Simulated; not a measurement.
# linear Rh chain, moments started antiparallel: period, moment and channels by functional, part 3 of 4

How many channels does the linear Rh chain, moments started antiparallel carry, and how sure is the answer?

DFT PBE, plane waves, PAW; relaxation of a chain's period (the session's first sound run).

So far, conductance of the lead as this run defines it (G₀): step 3 (the perfect wire, level PBE, cutoff 420 eV) 4.45; step 5 (RPBE, another cell) 4.35; step 7 (LDA, another cell, k-mesh 1×1×19) 4.78.

### Step 8. Relaxing the period, cutoff 500 eV

This step: DFT r2SCAN, plane waves, PAW; relaxation of a chain's period.

The relaxation is repeated under another functional. r2SCAN also reads the kinetic-energy density; it often gives larger moments and wider gaps than PBE, at a higher cost. Against the first PBE run of this kind, the cutoff is 500 eV against 420.

File input.yaml:

```yaml
crystal:
  lattice:
    - [7.5, 0.0, 0.0]
    - [0.0, 7.5, 0.0]
    - [0.0, 0.0, 5.396]
  atoms:
    - { symbol: Rh, position: [0.5, 0.5, 0.0], spin: 1.0 }
    - { symbol: Rh, position: [0.5, 0.5, 0.5], spin: -1.0 }
magnetization:
  spin_polarized: true
kpoints:
  mp_grid: { grid: [1, 1, 15] }
scf:
  occupations: { method: fermi_dirac, width: 0.05 }
hamiltonian:
  xc: r2scan
relax:
  cell: { fix: [a, b, alpha, beta, gamma] }
  max_steps: 60
```

Launch:

```
$ dft run input.yaml --threads 4 --pin off --max-ram 8192MiB --backend cpu --events-out ev --progress --plain --runs-dir out
```

Numbers of over 12 decimals in the logs are rounded to 6 here.

The program printed:

```text
[...]
Crystal: 2 atoms, lattice volume = 303.525 Å³
Basis set: ecut = 500 eV, 7723 PW (Γ), exchange–correlation on 240×240×160 points (64 copies of the dense FFT grid, shifted against one another)
Bands: 22, of which v1, the nominal top of the filled ones, is band 17 counted from 1 (16 counted from 0)
Symmetry: 16 space group operations
[...]
0.000000      -0.156989       0.000000
        0.000000       0.000000       0.015434
  P = ⅓ Tr σ = -0.0995 GPa (-0.995 kbar)
--- Relaxed structure (7 steps of the walk, 7 accepted, 1 SCFs on fresh bases) ---
[...]
cell:  # Å, volume = 248.8998 Å³
    - [7.5, 0.0, 0.0]
    - [0.0, 7.5, 0.0]
    - [0.0, 0.0, 4.424885]
  atoms:
    - { symbol: Rh, position: [0.5, 0.5, 0.0] }
    - { symbol: Rh, position: [0.5, 0.5, 0.5] }
[key lines of the parts left out:]
SCF converged after 11 iterations
Magnetization: 0.0000 μB (17.0000 up, 17.0000 down)
Free energy (F): -12823.512609 eV
Fermi energy:    -2.344824 eV
```

Wall time 64 s (4 threads of Intel Xeon 6975P-C (Granite Rapids), shared host); peak memory 1.2 GiB.

The steps of the relaxation:

```csv
step,energy less that of the first step (eV),largest force component (eV/Å),pressure (GPa),volume (Å³)
1,0.0000,0.0000,-0.89,303.53
2,-0.1948,0.0000,-0.76,289.33
3,-0.3495,0.0000,-0.49,274.54
4,-0.9119,0.0000,-1.39,259.74
5,-1.0302,0.0000,0.57,244.94
6,-1.0526,0.0000,-0.26,249.99
7,-1.0541,0.0000,-0.09,248.90
8*,-1.0512,0.0000,-0.10,248.90
```

Relaxation steps marked * repeat the geometry before them on a plane-wave basis chosen anew for their cell, so energy and pressure can jump there.

The run keeps the 16 symmetry operations that it works with, so distortions that break them were not tested.

```csv
cell as run,before,after,change
c (Å),5.396,4.425,-18.0 %
```

The relaxed structure:

```xyz
2
Lattice="7.5000 0.0000 0.0000 0.0000 7.5000 0.0000 0.0000 0.0000 4.4249" Properties=species:S:1:pos:R:3
Rh    3.7500    3.7500    0.0000
Rh    3.7500    3.7500    2.2124
```

The cell's length comes to 4.425 Å, -1.3 % against the first run, with no moment. The two atoms stand evenly on a line, so the true period is half of it. That is -18 % against the start, more than a small adjustment.

The cell shrank by 18.0 % in its periodic edges.

### Step 9. The perfect wire, level r2SCAN, cutoff 500 eV

This step: DFT r2SCAN, plane waves, PAW; channels and complex bands of a perfect chain.

The channels are counted again under r2SCAN, at the period that it gave. Its window is narrower, to save time.

File input.yaml:

```yaml
crystal:
  lattice:
    - [7.5, 0.0, 0.0]
    - [0.0, 7.5, 0.0]
    - [0.0, 0.0, 4.4248845528]
  atoms:
    - { symbol: Rh, position: [0.5, 0.5, 0.0] }
    - { symbol: Rh, position: [0.5, 0.5, 0.5] }
kpoints:
  mp_grid: { grid: [1, 1, 19] }
  band_path: { path: ["Γ", Z], npoints: 60 }
scf:
  occupations: { method: fermi_dirac, width: 0.05 }
hamiltonian:
  xc: r2scan
output:
  transmission:
    e_range: [-0.7, 0.7]
    de: 0.035
    kmesh: [1, 1]
    reduced_basis: true
    leads: [[0, 0]]
  dos: { projected: true, e_range: [-6, 4] }
```

The program printed:

```text
[...]
Crystal: 2 atoms, lattice volume = 248.900 Å³
Basis set: ecut = 500 eV, 6281 PW (Γ), exchange–correlation on 240×240×144 points (64 copies of the dense FFT grid, shifted against one another)
Bands: 21, of which v1, the nominal top of the filled ones, is band 17 counted from 1 (16 counted from 0)
Symmetry: 32 space group operations
[...]
k-points: 10 of 19
[...]
k-point 9: bands = [... 13 lower, -4.1409, -3.2286, -3.2258, -3.1090, -3.1066, -1.6524, -1.1970, 3.7806]
--- Transmission ---
  basis      : 593 plane waves across, 6 finite elements along
  points     : 1, standing for a mesh of 1 x 1
[...]
crystal 0  : Rh2, at the sites [0, 0], period 4.4249 Å: whole cells are its period
[...]
filled         : 15.3 meV over the level at which it is neutral
    channels       : 4.000000e0 a spin
[...]
[key lines of the parts left out:]
SCF converged after 8 iterations
Free energy (F): -12823.508763 eV
Fermi energy:    -2.350140 eV
```

Elapsed: 15 s, on 4 threads; peak memory 0.98 GiB; 32 s of CPU time.

Open channels of the lead, one spin against energy, zero at the Fermi level:

```csv
energy (eV),"open channels of the lead, one spin"
-0.700,6
-0.665,6
-0.595,6
-0.560,6
-0.490,6
-0.455,6
-0.420,6
-0.350,6
-0.315,6
-0.280,6
-0.210,6
-0.175,6
-0.105,6
-0.070,6
-0.035,4
0.000,4
0.035,4
0.070,4
0.105,4
0.175,4
0.210,4
0.280,4
0.315,4
0.350,4
0.420,4
0.455,4
0.490,4
0.560,4
0.595,4
0.665,4
0.700,4
```

At the computed energy nearest the Fermi level there are 4 channels a spin, and the thermal average gives 4.29 G₀.

### Step 10. Side by side

Times are for 4 threads of Intel Xeon 6975P-C (Granite Rapids), shared host. The runs compared:

```csv
no.,level,conductance of the lead as this run defines it (G₀),time,memory (GiB)
1,PBE,4.452,21 s,0.59
2,RPBE,4.351,19 s,0.59
3,LDA,4.783,15 s,0.56
4,r2SCAN,4.285,15 s,0.98
```

### Step 11. Relaxing the period, cutoff 1197.3 eV

This step: DFT PBE, plane waves, norm-conserving; relaxation of a chain's period.

The same functional on other atomic datasets tests how far the result hangs on the treatment of the cores. Against the first PBE run of this kind, the cutoff is 1197.3 eV against 420.

File input.yaml:

```yaml
crystal:
  lattice:
    - [7.5, 0.0, 0.0]
    - [0.0, 7.5, 0.0]
    - [0.0, 0.0, 5.396]
  atoms:
    - { symbol: Rh, position: [0.5, 0.5, 0.0], spin: 1.0 }
    - { symbol: Rh, position: [0.5, 0.5, 0.5], spin: -1.0 }
magnetization:
  spin_polarized: true
kpoints:
  mp_grid: { grid: [1, 1, 15] }
scf:
  occupations: { method: fermi_dirac, width: 0.05 }
hamiltonian:
  xc: pbe
  pseudopotentials: { kind: nc, accuracy: standard }
relax:
  cell: { fix: [a, b, alpha, beta, gamma] }
  max_steps: 60
```

The program printed:

```text
[...]
Crystal: 2 atoms, lattice volume = 303.525 Å³
Basis set: ecut = 1197.300995 eV, 28523 PW (Γ), exchange–correlation on 180×180×128 points (8 copies of the dense FFT grid, shifted against one another)
Bands: 22, of which v1, the nominal top of the filled ones, is band 17 counted from 1 (16 counted from 0)
Symmetry: 16 space group operations
[...]
0.000000      -0.151860       0.000000
        0.000000       0.000000      -0.011068
  P = ⅓ Tr σ = -0.1049 GPa (-1.049 kbar)
--- Relaxed structure (7 steps of the walk, 7 accepted, 1 SCFs on fresh bases) ---
[...]
cell:  # Å, volume = 252.7295 Å³
    - [7.5, 0.0, 0.0]
    - [0.0, 7.5, 0.0]
    - [0.0, 0.0, 4.492970]
  atoms:
    - { symbol: Rh, position: [0.5, 0.5, 0.0] }
    - { symbol: Rh, position: [0.5, 0.5, 0.5] }
[key lines of the parts left out:]
SCF converged after 6 iterations
Magnetization: 0.0000 μB (17.0000 up, 17.0000 down)
Free energy (F): -6376.742925 eV
Fermi energy:    -2.297956 eV
```

Elapsed: 62 s, on 4 threads; peak memory 1.6 GiB.

The cell's length comes to 4.493 Å, +0.2 % against the first run, with no moment. The two atoms stand evenly on a line, so the true period is half of it. That is -17 % against the start, more than a small adjustment.

### Step 12. The relaxed wire

This step: DFT PBE, plane waves, PAW; relaxation of a chain's period.

No moment formed, so a run without spin should agree; this checks it and saves time.

input.yaml, the sections that differ from step 11:

```yaml
crystal:
  lattice:
    - [7.5, 0.0, 0.0]
    - [0.0, 7.5, 0.0]
    - [0.0, 0.0, 5.396]
  atoms:
    - { symbol: Rh, position: [0.5, 0.5, 0.0] }
    - { symbol: Rh, position: [0.5, 0.5, 0.5] }
hamiltonian:
  xc: pbe
# kpoints, scf, relax: as in step 11
# magnetization: removed
```

The program printed:

```text
[...]
Crystal: 2 atoms, lattice volume = 303.525 Å³
Basis set: ecut = 420 eV, 5939 PW (Γ), exchange–correlation on 108×108×80 points (8 copies of the dense FFT grid, shifted against one another)
Bands: 21, of which v1, the nominal top of the filled ones, is band 17 counted from 1 (16 counted from 0)
Symmetry: 32 space group operations
[...]
k-points: 8 of 15
[...]
-0.151187      -0.000000      -0.000000
       -0.000000      -0.151187      -0.000000
       -0.000000      -0.000000      -0.009003
  P = ⅓ Tr σ = -0.1038 GPa (-1.038 kbar)
--- Relaxed structure (6 steps of the walk, 6 accepted, 1 SCFs on fresh bases) ---
[...]
cell:  # Å, volume = 252.3765 Å³
    - [7.5, 0, 0.0]
    - [0, 7.5, 0.0]
    - [0.0, 0.0, 4.486694]
  atoms:
    - { symbol: Rh, position: [0.5, 0.5, 0.0] }
    - { symbol: Rh, position: [0.5, 0.5, 0.500000] }
[key lines of the parts left out:]
SCF converged after 8 iterations
Free energy (F): -12799.345154 eV
Fermi energy:    -2.321462 eV
```

Wall time 7.8 s (4 threads); peak memory 0.58 GiB; 15 s of CPU time.

The cell's length comes to 4.487 Å, +0.0 % against the first run, with spin left out. The two atoms stand evenly on a line, so the true period is half of it. That is -17 % against the start, more than a small adjustment.

### Step 13. The series together

Times are for 4 threads of Intel Xeon 6975P-C (Granite Rapids), shared host. Results by setting:

```csv
no.,level,cell length along the wire (Å),time,memory (GiB)
1,PBE,4.485,17 s,0.65
2,RPBE,4.524,14 s,0.65
3,LDA,4.381,12 s,0.59
4,r2SCAN,4.425,64 s,1.2
5,"PBE, NC files",4.493,62 s,1.6
6,"PBE, no spin",4.487,7.8 s,0.58
```

### Step 14. Two-component spinors

This step: DFT PBE, plane waves, fully relativistic PAW; channels of a perfect chain with spin-orbit coupling.

Spin-orbit coupling mixes the spins and splits bands that cross or touch without it, so it can open or close channels. Fully relativistic datasets take the place of the scalar ones. The window is narrow, since spinor matrices are twice as large.

File input.yaml:

```yaml
crystal:
  lattice:
    - [7.5, 0.0, 0.0]
    - [0.0, 7.5, 0.0]
    - [0.0, 0.0, 4.4854266334]
  atoms:
    - { symbol: Rh, position: [0.5, 0.5, 0.0] }
    - { symbol: Rh, position: [0.5, 0.5, 0.5] }
kpoints:
  mp_grid: { grid: [1, 1, 18] }
  band_path: { path: ["Γ", Z], npoints: 60 }
scf:
  occupations: { method: fermi_dirac, width: 0.05 }
hamiltonian:
  xc: pbe
  pseudopotentials: { kind: paw_fr }
output:
  transmission:
    e_range: [-0.42, 0.42]
    de: 0.035
    kmesh: [1, 1]
    reduced_basis: false
    leads: [[0, 0]]
magnetization:
  noncollinear: true
  spin_orbit: true
```

The program printed:

```text
[...]
non-collinear run that drives no moment, with spin-orbit: no starting moment large enough to seed its density (crystal.atoms[].spin), no starting occupations that ask for one, no magnetisation constraint and no magnetic field, so the semilocal B_xc is pinned to zero
Crystal: 2 atoms, lattice volume = 252.305 Å³
Basis set: ecut = 420 eV, 4975 PW (Γ)
Bands: 42, of which v1, the nominal top of the filled ones, is band 34 counted from 1 (33 counted from 0)
Symmetry: 32 space group operations + 32 with time reversal
[...]
k-points: 10 of 18
Projection manifold: j_resolved (fully-relativistic pseudo-atomic orbitals)
[...]
SCF iter   1: F=—  HF=-12803.265512 eV  |F-HF|=—  |Δ(HF+E_count)|=         —  Δρ=4.30e-2  dr2=1.04e0  dr2_m=0.00e0 (ungated)  ethr=3.02e-3  |M|=0.00e0 ∫|m|=0.00e0 μB  |m|>n=0.0e0 m-floor=0.0e0 τ_xc=0.0e0  β_m=1.00  ⟨swp⟩=1.0  Hψ=1351  notcnv=0
[...]
spin=Noncollinear: LDOS preconditioning applied to the charge; magnetization (m_x, m_y, m_z) channels mix plain (no charge-response kernel on spin).
SCF iter   2: F=—  HF=-12803.163321 eV  |F-HF|=—  |Δ(HF+E_count)|=   1.02e-1  Δρ=2.76e-2  dr2=6.03e-1  dr2_m=0.00e0 (ungated)  ethr=3.02e-3  |M|=0.00e0 ∫|m|=0.00e0 μB  |m|>n=0.0e0 m-floor=0.0e0 τ_xc=0.0e0  β_m=0.80  ⟨swp⟩=2.5  Hψ=426  notcnv=0
[...]
SCF iter   7: F=-12802.994854 eV  HF=-12802.994854 eV  |F-HF|=1.14e-8  |Δ(HF+E_count)|=   2.44e-7  Δρ=5.88e-6  dr2=6.04e-8  dr2_m=0.00e0 (ungated)  ethr=2.94e-10  |M|=0.00e0 ∫|m|=0.00e0 μB  |m|>n=0.0e0 m-floor=0.0e0 τ_xc=0.0e0  ⟨swp⟩=3.0  Hψ=709  notcnv=0
SCF 1 converged in 7 iterations: F = -12802.994854 eV  dr2 = 6.04e-8
[...]
transmission: 8 of 8 steps passed
SCF converged after 7 iterations
Magnetization: |M| = 0.0000 μB,  M = (+0.0000, +0.0000, +0.0000) μB
Absolute magnetization: 0.0000 μB (∫|m|)
  site 0: m = (+0.0000, +0.0000, +0.0000) μB, |m| = 0.0000 μB  (R = 0.93 Å)
  site 1: m = (+0.0000, +0.0000, +0.0000) μB, |m| = 0.0000 μB  (R = 0.93 Å)
Free energy (F): -12802.994854 eV
[...]
Internal energy: -12802.947782 eV  (E = F + TS)
E sigma→0 (E₀):  -12802.971318 eV
Entropy (-TS):   -0.047072 eV (-23.536 meV/atom)
Fermi energy:    -2.310076 eV
[...]
--- Band table (eV; the first three rows and the last of 10) ---
  k-point 0: bands = [... 30 lower, -2.2638, -2.2638, -1.2000, -1.2000, -1.0750, -1.0750, -0.8658, -0.8658, ... 4 higher]
  k-point 1: bands = [... 30 lower, -2.2753, -2.2753, -1.2416, -1.2416, -1.1781, -1.1781, -0.9688, -0.9688, ... 4 higher]
  k-point 2: bands = [... 30 lower, -2.3093, -2.3093, -1.4457, -1.4457, -1.3652, -1.3652, -1.2366, -1.2366, ... 4 higher]
  k-point 9: bands = [... 30 lower, -3.2627, -3.2627, -2.9732, -2.9732, -2.9732, -2.9732, -1.6239, -1.6239, ... 4 higher]
--- Transmission ---
  basis      : 497 plane waves across, 8 finite elements along
  points     : 1, standing for a mesh of 1 x 1
[...]
crystal 0  : Rh2, at the sites [0, 0], period 4.4854 Å: whole cells are its period
[...]
filled         : 4.4 meV over the level at which it is neutral
    channels       : 1.000000e1 of both spins
[...]
```

The job ended after 5.4 min (4 threads; peak memory 4.6 GiB).

This step gave:

| Property | Result |
| --- | --- |
| energy at zero smearing | -12802.9713 eV |
| conductance of the lead as this run defines it | 4.856 G₀ |
| channels at the energy nearest the Fermi level, both spins | 10 |

Open channels of the lead, both spins against energy, zero at the Fermi level:

```csv
energy (eV),"open channels of the lead, both spins"
-0.420,8
-0.385,12
-0.350,12
-0.315,12
-0.245,10
-0.210,10
-0.175,10
-0.140,10
-0.105,10
-0.070,10
-0.035,10
0.000,10
0.035,10
0.070,8
0.105,8
0.140,8
0.175,8
0.210,8
0.245,8
0.315,8
0.350,8
0.385,8
0.420,8
```

(Continued in part 4 of 4.)

[Logs are printed without paths, hosts, clocks, repeated set-up lines and the standing remarks that a program may print on its own settings, such as how far it seeks lower states.]

[Hosts, paths, dates, database ids (printed as entryN), source tags and the programs' standing remarks are cut or masked in the printed files.]
